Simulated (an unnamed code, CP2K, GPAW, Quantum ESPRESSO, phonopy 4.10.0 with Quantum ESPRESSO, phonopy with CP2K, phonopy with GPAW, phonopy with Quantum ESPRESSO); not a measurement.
**CsPt (P-6m2): zone-centre modes from displaced atoms**

Aim: the zone-centre modes of CsPt (P-6m2) from the forces on displaced atoms, in more than one program.

Main program and level: Quantum ESPRESSO 7.5; DFT LDA, plane waves, GBRV ultrasoft pseudopotentials (first level).

The structure was built from a prototype and need not be the compound's stable phase.

## (1) Set-up

The structure is hexagonal, space group P-6m2 (No. 187). Conventional cell: a = 3.865 Å, b = 3.865 Å, c = 5.988 Å, α = 90.00°, β = 90.00°, γ = 120.00°. Cs has 6 Pt at 3.73 Å and 6 Cs at 3.87 Å nearest. Nearest to Pt lie 6 Cs at 3.73 Å. Farther neighbours are not listed.

Coordinates:

```cif
data_structure
_symmetry_space_group_name_H-M 'P 1'
_symmetry_Int_Tables_number 1
_cell_length_a 3.8654
_cell_length_b 3.8654
_cell_length_c 5.9880
_cell_angle_alpha 90.000
_cell_angle_beta 90.000
_cell_angle_gamma 120.000
_cell_volume 77.48
loop_
_atom_site_label
_atom_site_type_symbol
_atom_site_fract_x
_atom_site_fract_y
_atom_site_fract_z
_atom_site_occupancy
Cs1 Cs 0.00000 0.00000 0.50000 1
Pt2 Pt 0.66667 0.33333 0.00000 1
```

## (2) A probe with smearing

A cheap run with smearing and empty bands tells whether the crystal has a gap, which sets the smearing width and the k meshes later on.

This step: DFT LDA, scalar-relativistic, plane waves, PAW; PAW set soft_1 (unnamed code).

input.yaml

```yaml
crystal:
  lattice:
    - [3.86544, 0.0, 0.0]
    - [-1.93272, 3.34757, 0.0]
    - [0.0, 0.0, 5.98803]
  atoms:
    - { symbol: Cs, position: [0.0, 0.0, 0.5] }
    - { symbol: Pt, position: [0.6666666667, 0.3333333333, 0.0] }
kpoints:
  mp_grid: { grid: [6, 6, 4] }
hamiltonian:
  xc: lda
  pseudopotentials: { kind: paw, paw: { folder: soft_1 }, xc_functional: pbe }
scf:
  occupations: { method: gaussian, width: 0.1 }
output:
  forces: true
  stress: true
  eigenvalues: true
```

Command:

```sh
$ dft run input.yaml --threads 4 --pin off --max-ram 9216MiB --backend cpu --events-out ev --progress --plain --runs-dir out
```

Numbers of over 12 decimals in the logs are rounded to 6 here.

The log of the run:

```text
Engine: dft, aarch64-unknown-linux-gnu
Pseudopotentials: kind: paw
Pseudopotential: Cs, paw, valence charge 9, recommended cutoff 420 eV (normal), soft_1/Cs.paw
Pseudopotential: Pt, paw, valence charge 18, recommended cutoff 420 eV (normal), soft_1/Pt.paw
Functional definition: SPW92
  exchange = slater_x
  correlation = pw_c
Crystal: 2 atoms, lattice volume = 77.484 Å³
Basis set: ecut = 420 eV, 1497 PW (Γ)
Bands: 18, of which v1, the nominal top of the filled ones, is band 14 counted from 1 (13 counted from 0)
Symmetry: 12 space group operations
Space group: P-6m2 (ITA 187), of the structure as read, at distance tolerance 4.3e-5 Å
k-points: 21 of 144 (time reversal used)
Non-local potential: Cs, projectors of the file, l = 0: 3, l = 1: 2, l = 2: 2, l = 3: 2
Non-local potential: Pt, projectors of the file, l = 0: 3, l = 1: 2, l = 2: 2, l = 3: 1
[...]
E_ewald      = -2343.383110
  E_core_change = 0.734468  (= ΣΔE_core)
  E_smearing   = -0.004554  (= −TS)
  E_closure    = -0.000000  (closes the sum)
  Σ components = -17749.031221   (vs F -17749.031221, Δ=0.00e0)
--- Forces (eV/Å), atoms counted from 1 ---
  atom   1  Cs    -0.00000000    -0.00000000     0.00000000
  atom   2  Pt    -0.00000000    -0.00000000     0.00000000
  max |Σ_I F_I| component: 4.63e-17 eV/Å
--- Stress (GPa, compression-positive) ---
       -6.127307      -0.000000      -0.000000
       -0.000000      -6.127307      -0.000000
       -0.000000      -0.000000      -9.093277
  P = ⅓ Tr σ = -7.1160 GPa (-71.160 kbar)
--- Band table (eV; the first three rows and the last of 21) ---
  k-point 0: bands = [... 10 lower, 6.0739, 6.0739, 6.4074, 6.4074, 8.9238, 10.6760, 11.5922, 11.5922]
  k-point 1: bands = [... 10 lower, 6.0618, 6.0618, 6.4101, 6.4101, 8.2444, 10.4511, 11.7003, 11.7003]
  k-point 2: bands = [... 10 lower, 6.0513, 6.1845, 6.4109, 6.4109, 7.2490, 10.2933, 11.8267, 11.8267]
  k-point 20: bands = [... 10 lower, 6.0634, 6.0837, 6.1872, 7.4653, 9.2711, 10.6147, 11.3687, 11.5837]
[key lines of the parts left out:]
SCF converged after 11 iterations
Free energy (F): -17749.031221 eV
Fermi energy:    6.770462 eV
```

It took 1.3 s on 4 threads of Arm Neoverse V1, shared host; peak memory 0.37 GiB.

Worked out from the results:

```
pressure          : -7.116 GPa
volume per atom   : 38.74 Å³
gap on the k-mesh : 0 eV
```

No gap opens on this mesh, so smearing is kept; the start stands at -7.1 GPa.

## (3) The level's own cell, Quantum ESPRESSO LDA

A level has its own equilibrium cell, which is sought here; levels that aren't relaxed below take the first one's cell. Plane waves with GBRV ultrasoft potentials: the basis doesn't move with the atoms and converges with the cutoff.

This step: DFT LDA, plane waves, GBRV ultrasoft pseudopotentials (Quantum ESPRESSO 7.5).

relax.py

```python
import os
import numpy as np
from ase.io import read, write
from ase.calculators.espresso import Espresso, EspressoProfile
from ase.constraints import FixSymmetry
from ase.optimize import BFGS
from ase.filters import FrechetCellFilter

def calculator(label):
    return Espresso(profile=EspressoProfile(command='mpirun -n 4 pw.x -nk 4', pseudo_dir=os.path.abspath('pseudo')), directory=label,
                    pseudopotentials={'Cs': 'Cs.upf', 'Pt': 'Pt.upf'}, kpts=(12, 12, 8),
                    input_data=dict(ecutwfc=54.0, ecutrho=324.0, occupations='smearing', smearing='fd', degauss=0.00735, conv_thr=1e-10,
                                    mixing_beta=0.7, electron_maxstep=200, tprnfor=True, tstress=True, disk_io='none'))

atoms = read('POSCAR')
atoms.set_constraint(FixSymmetry(atoms, symprec=1e-3))
atoms.calc = calculator('relax')
opt = BFGS(FrechetCellFilter(atoms), trajectory='relax.traj')
if not opt.run(fmax=0.002, steps=80):
    raise RuntimeError('relaxation not converged')
print('cell', atoms.cell.cellpar().round(4), 'volume per atom', round(atoms.get_volume() / len(atoms), 4))
```

POSCAR

```
Cs Pt
 1.0000000000000000
     3.8654400000000000    0.0000000000000000    0.0000000000000000
    -1.9327200000000000    3.3475700000000002    0.0000000000000000
     0.0000000000000000    0.0000000000000000    5.9880300000000002
 Cs  Pt 
   1   1
Direct
  0.0000000000000000  0.0000000000000000  0.5000000000000000
  0.6666666667000000  0.3333333333000000  0.0000000000000000
```

Command:

```sh
$ python relax.py
```

The log of the run:

```text
[banners, grids, parts of the stress and lines that vanish by symmetry left out]
[clock times left out]
Step          Energy          fmax
BFGS:    0    -3723.470561        2.234411
BFGS:    1    -3723.597984        2.063749
BFGS:    2    -3724.240396        1.133400
BFGS:    3    -3724.229224        2.457405
[...]
BFGS:    9    -3724.508235        0.013129
BFGS:   10    -3724.508224        0.000292
cell [  3.2259   3.2259   5.4275  90.      90.     120.    ] volume per atom 24.4561
```

Step by step:

```
step  energy less that of the first step (eV)  volume (Å³)
   1                                   0.0000        77.48
   2                                  -0.1274        74.70
   3                                  -0.7698        58.77
   4                                  -0.7587        45.64
   5                                  -0.9046        52.50
   6                                  -0.9244        51.54
   7                                  -0.9999        46.88
   8                                  -1.0262        48.00
   9                                  -1.0373        48.70
  10                                  -1.0377        48.97
  11                                  -1.0377        48.91
```

```
     cell as run  before  after   change
           a (Å)   3.865  3.226  -16.5 %
           b (Å)   3.865  3.226  -16.5 %
           c (Å)   5.988  5.427   -9.4 %
volume (Å³/atom)   38.74  24.46  -36.9 %
```

The relaxed structure:

```
Cs Pt
1.0
     3.22585    0.00000    0.00000
    -1.61293    2.79367    0.00000
     0.00000    0.00000    5.42748
Cs Pt
1 1
Cartesian
  0.0000 0.0000 2.7137
  1.6129 0.9312 0.0000
```

Numbers from this step:

* volume per atom: 24.46 Å³

The cutoff is raised for this step, since the stress converges more slowly than the forces and a low one would shrink the cell.

## (4) Forces on displaced atoms, Quantum ESPRESSO LDA (own cell)

At the zone centre all cells move alike, so single atoms of the unit cell are moved, by 0.02 Å along the few directions that symmetry leaves unlike.

forces.py

```python
import os
import numpy as np
from ase.io import read, write
from ase.calculators.espresso import Espresso, EspressoProfile
from glob import glob

def calculator(label):
    return Espresso(profile=EspressoProfile(command='mpirun -n 4 pw.x -nk 4', pseudo_dir=os.path.abspath('pseudo')), directory=label,
                    pseudopotentials={'Cs': 'Cs.upf', 'Pt': 'Pt.upf'}, kpts=(12, 12, 8),
                    input_data=dict(ecutwfc=40.0, ecutrho=240.0, occupations='smearing', smearing='fd', degauss=0.00735, conv_thr=1e-10,
                                    mixing_beta=0.7, electron_maxstep=200, tprnfor=True, tstress=False, disk_io='none'))

forces = []
for name in sorted(glob('POSCAR-*')):
    atoms = read(name, format='vasp')
    atoms.calc = calculator(name.replace('POSCAR', 'disp'))
    forces.append(atoms.get_forces())
    print(name, 'energy', round(atoms.get_potential_energy(), 6), 'eV  largest force', round(float(abs(forces[-1]).max()), 5), 'eV/A', flush=True)
np.save('forces.npy', np.array(forces))
```

POSCAR

```
Cs Pt
 1.0000000000000000
     3.2258537270823329    0.0000000000000000    0.0000000000000000
    -1.6129268885411663    2.7936712621122566    0.0000000000000000
     0.0000000000000000    0.0000000000000000    5.4274759000000001
 Cs  Pt 
   1   1
Direct
  0.0000000000000000  0.0000000000000000  0.5000000000000000
  0.6666666666666667  0.3333333333333333  0.0000000000000000
```

displace.py

```python
import phonopy
from phonopy.interface.calculator import read_crystal_structure, write_supercells_with_displacements

cell, info = read_crystal_structure('POSCAR', interface_mode='vasp')
ph = phonopy.Phonopy(cell, supercell_matrix=[1, 1, 1], primitive_matrix='P')
ph.generate_displacements(distance=0.02)
write_supercells_with_displacements('vasp', ph.supercell, ph.supercells_with_displacements)
ph.save('phonopy_disp.yaml')
print(len(ph.supercells_with_displacements), 'displaced supercells of', len(ph.supercell), 'atoms')
```

Command:

```sh
$ python displace.py
$ python forces.py
```

The log of the run:

```text
POSCAR-001 energy -3724.486773 eV  largest force 0.0577 eV/A
POSCAR-002 energy -3724.486796 eV  largest force 0.05761 eV/A
```

The largest force component is 0.058 eV/Å. The forces are taken at 40 Ry, well under the cutoff of the relaxation, so they carry a larger basis error.

## (5) Force constants by phonopy, Quantum ESPRESSO LDA (own cell)

Forces over shifts give the constants, symmetry fills in the rest, and the drift of the forces is removed so that the acoustic modes vanish at Γ.

phonons.py

```python
import numpy as np
import phonopy

ph = phonopy.load('phonopy_disp.yaml', produce_fc=False, is_nac=False)
f = np.load('forces.npy')
ph.forces = f - f.mean(axis=1, keepdims=True)
ph.produce_force_constants()
ph.symmetrize_force_constants()
ph.run_qpoints([[0, 0, 0]])
print('THz', np.round(ph.qpoints.frequencies[0], 3))
ph.set_irreps([0, 0, 0], degeneracy_tolerance=0.05)
ph.show_irreps()
```

Command:

```sh
$ python phonons.py
```

The log of the run:

```text
THz [-0.    -0.     0.     0.628  0.628  3.22 ]

-------------------------------
  Irreducible representations
-------------------------------
q-point: [0. 0. 0.]
Point group: -6m2
Point group at q-point: -6m2

Original rotation matrices:

     1         2         3         4         5         6
 --------  --------  --------  --------  --------  --------
  1  0  0  -1  1  0   0 -1  0   1  0  0  -1  1  0   0 -1  0
  0  1  0  -1  0  0   1 -1  0   0  1  0  -1  0  0   1 -1  0
  0  0  1   0  0 -1   0  0  1   0  0 -1   0  0  1   0  0 -1

     7         8         9        10        11        12
 --------  --------  --------  --------  --------  --------
  0 -1  0   1  0  0  -1  1  0   0 -1  0   1  0  0  -1  1  0
 -1  0  0   1 -1  0   0  1  0  -1  0  0   1 -1  0   0  1  0
  0  0 -1   0  0  1   0  0 -1   0  0  1   0  0 -1   0  0  1

Transformation matrix:

 1.000  0.000  0.000
 0.000  1.000  0.000
 0.000  0.000  1.000

Rotation matrices after transformation matrix:

     E        S3        C3        sgh       C3        S3
 --------  --------  --------  --------  --------  --------
  1  0  0  -1  1  0   0 -1  0   1  0  0  -1  1  0   0 -1  0
  0  1  0  -1  0  0   1 -1  0   0  1  0  -1  0  0   1 -1  0
  0  0  1   0  0 -1   0  0  1   0  0 -1   0  0  1   0  0 -1

    C'2       sgv       C'2       sgv       C'2       sgv
 --------  --------  --------  --------  --------  --------
  0 -1  0   1  0  0  -1  1  0   0 -1  0   1  0  0  -1  1  0
 -1  0  0   1 -1  0   0  1  0  -1  0  0   1 -1  0   0  1  0
  0  0 -1   0  0  1   0  0 -1   0  0  1   0  0 -1   0  0  1

Character table:

  1 (  -0.000): Not found. Try adjusting tolerance value in IRREPS.
    ( 3,   0.0) ( 2, 180.0) ( 0,   0.0) ( 1,   0.0) ( 0,   0.0) ( 2, 180.0)
    ( 1, 180.0) ( 1,   0.0) ( 1, 180.0) ( 1,   0.0) ( 1, 180.0) ( 1,   0.0)

  4 (   0.628): E'
    ( 2,   0.0) ( 1, 180.0) ( 1, 180.0) ( 2,   0.0) ( 1, 180.0) ( 1, 180.0)
    ( 0,   0.0) ( 0,   0.0) ( 0,   0.0) ( 0,   0.0) ( 0,   0.0) ( 0,   0.0)

  6 (   3.220): A2''
    ( 1,   0.0) ( 1, 180.0) ( 1,   0.0) ( 1, 180.0) ( 1,   0.0) ( 1, 180.0)
    ( 1, 180.0) ( 1,   0.0) ( 1, 180.0) ( 1,   0.0) ( 1, 180.0) ( 1,   0.0)
```

Numbers from this step:

```
highest optical zone-centre mode (no LO-TO term) : 107.4 cm⁻¹
lowest optical zone-centre mode                  : 20.96 cm⁻¹
```

No LO-TO term; unit eigenvectors of the mass-weighted matrix. Modes at Γ, with each element's share of the kinetic energy:

```
mode  frequency (cm⁻¹)  Cs %  Pt %
   1               0.0    41    59
   2               0.0    41    59
   3               0.0    41    59
   4              21.0    59    41
   5              21.0    59    41
   6             107.4    59    41
```

Displacements in mode 5 (21.0 cm⁻¹), the largest set to 1:
```
Cs1  0.00  1.00  0.00
Pt2  0.00 -0.68  0.00
```

Displacements in mode 6 (107.4 cm⁻¹), the largest set to 1:
```
Cs1  0.00  0.00  1.00
Pt2  0.00  0.00 -0.68
```

The lowest optical mode at Γ lies at 21 cm⁻¹.

## (6) The level's own cell, GPAW LDA

A level has its own equilibrium cell, which is sought here; levels that aren't relaxed below take the first one's cell. Plane waves don't move with the atoms and converge with the cutoff; the PAW setups add fixed atomic parts.

This step: DFT LDA, scalar-relativistic, plane waves, GPAW PAW setups (GPAW 26.7.0).

relax.py

```python
import os
import numpy as np
from ase.io import read, write
from gpaw import GPAW, PW, FermiDirac
from ase.constraints import FixSymmetry
from ase.optimize import BFGS
from ase.filters import FrechetCellFilter

def calculator(label):
    return GPAW(mode=PW(650), xc='LDA', kpts={'size': (15, 15, 8), 'gamma': True}, occupations=FermiDirac(0.1),
                convergence={'forces': 1e-4, 'density': 1e-7}, maxiter=200, txt=label + '.txt')

atoms = read('POSCAR')
atoms.set_constraint(FixSymmetry(atoms, symprec=1e-3))
atoms.calc = calculator('relax')
opt = BFGS(FrechetCellFilter(atoms), trajectory='relax.traj')
if not opt.run(fmax=0.002, steps=80):
    raise RuntimeError('relaxation not converged')
print('cell', atoms.cell.cellpar().round(4), 'volume per atom', round(atoms.get_volume() / len(atoms), 4))
```

POSCAR is that of step 4.

Command:

```sh
$ mpirun -n 4 gpaw python relax.py
```

The log of the run:

```text
[clock times left out]
Step          Energy          fmax
BFGS:    0       -7.582709        0.240371
BFGS:    1       -7.584737        0.195008
BFGS:    2       -7.588421        0.037503
BFGS:    3       -7.588475        0.040940
BFGS:    4       -7.588571        0.032082
BFGS:    5       -7.588606        0.014265
BFGS:    6       -7.588611        0.002175
BFGS:    7       -7.588610        0.000307
cell [  3.2593   3.2593   5.4508  90.      90.     120.    ] volume per atom 25.0728
cell [  3.2593   3.2593   5.4508  90.      90.     120.    ] volume per atom 25.0728
cell [  3.2593   3.2593   5.4508  90.      90.     120.    ] volume per atom 25.0728
cell [  3.2593   3.2593   5.4508  90.      90.     120.    ] volume per atom 25.0728
```

The steps of the relaxation:

```
step  energy less that of the first step (eV)  volume (Å³)
   1                                   0.0000        48.91
   2                                  -0.0020        49.15
   3                                  -0.0057        50.08
   4                                  -0.0058        50.13
   5                                  -0.0059        50.19
   6                                  -0.0059        50.19
   7                                  -0.0059        50.16
   8                                  -0.0059        50.15
```

```
conventional cell, symmetrised  before  after  change
                         a (Å)   3.226  3.259  +1.0 %
                         b (Å)   3.226  3.259  +1.0 %
                         c (Å)   5.427  5.451  +0.4 %
              volume (Å³/atom)   24.46  25.07  +2.5 %
```

Final coordinates:

```
CELL_PARAMETERS angstrom
3.25927 0.00000 0.00000
-1.62964 2.82261 0.00000
0.00000 0.00000 5.45081
ATOMIC_POSITIONS crystal
Cs 0.00000 0.00000 0.50000
Pt 0.66667 0.33333 0.00000
```

Worked out from the results:

| Item | Value |
| --- | --- |
| volume per atom | 25.07 Å³ |

Its volume is 2.5 % above that of the first level. The cutoff is raised for this step, since the stress converges more slowly than the forces and a low one would shrink the cell.

## (7) Forces on displaced atoms, GPAW LDA (own cell)

forces.py

```python
import os
import numpy as np
from ase.io import read, write
from gpaw import GPAW, PW, FermiDirac
from glob import glob
from ase.parallel import parprint, world

def calculator(label):
    return GPAW(mode=PW(500), xc='LDA', kpts={'size': (15, 15, 8), 'gamma': True}, occupations=FermiDirac(0.1),
                convergence={'forces': 1e-4, 'density': 1e-7}, maxiter=200, txt=label + '.txt')

forces = []
for name in sorted(glob('POSCAR-*')):
    atoms = read(name, format='vasp')
    atoms.calc = calculator(name.replace('POSCAR', 'disp'))
    forces.append(atoms.get_forces())
    parprint(name, 'energy', round(atoms.get_potential_energy(), 6), 'eV  largest force', round(float(abs(forces[-1]).max()), 5), 'eV/A', flush=True)
if world.rank == 0:
    np.save('forces.npy', np.array(forces))
```

POSCAR

```
Cs Pt
 1.0000000000000000
     3.2592726676331107    0.0000000000000000    0.0000000000000000
    -1.6296363088165555    2.8226129424643061    0.0000000000000000
     0.0000000000000000    0.0000000000000000    5.4508069999999993
 Cs  Pt 
   1   1
Direct
  0.0000000000000000  0.0000000000000000  0.5000000000000000
  0.6666666666666665  0.3333333333333333  0.0000000000000000
```

displace.py is that of step 4.

Command:

```sh
$ python displace.py
$ mpirun -n 4 gpaw python forces.py
```

The log of the run:

```text
POSCAR-001 energy -7.571837 eV  largest force 0.058 eV/A
POSCAR-002 energy -7.571837 eV  largest force 0.058 eV/A
```

Worked out from the results:

```yaml
net_force_left_over_by_displaced_cell: 0, 0 eV/Å
```

The largest force component is 0.058 eV/Å.

[end of part 1 of 2]

[Host names and launcher messages were left out of these logs when they were recorded.]

[Logs are printed without paths, hosts, clocks, repeated set-up lines and the standing remarks that a program may print on its own settings, such as how far it seeks lower states.]

[Hosts, paths, dates, database ids (printed as entryN), source tags and the programs' standing remarks are cut or masked in the printed files.]
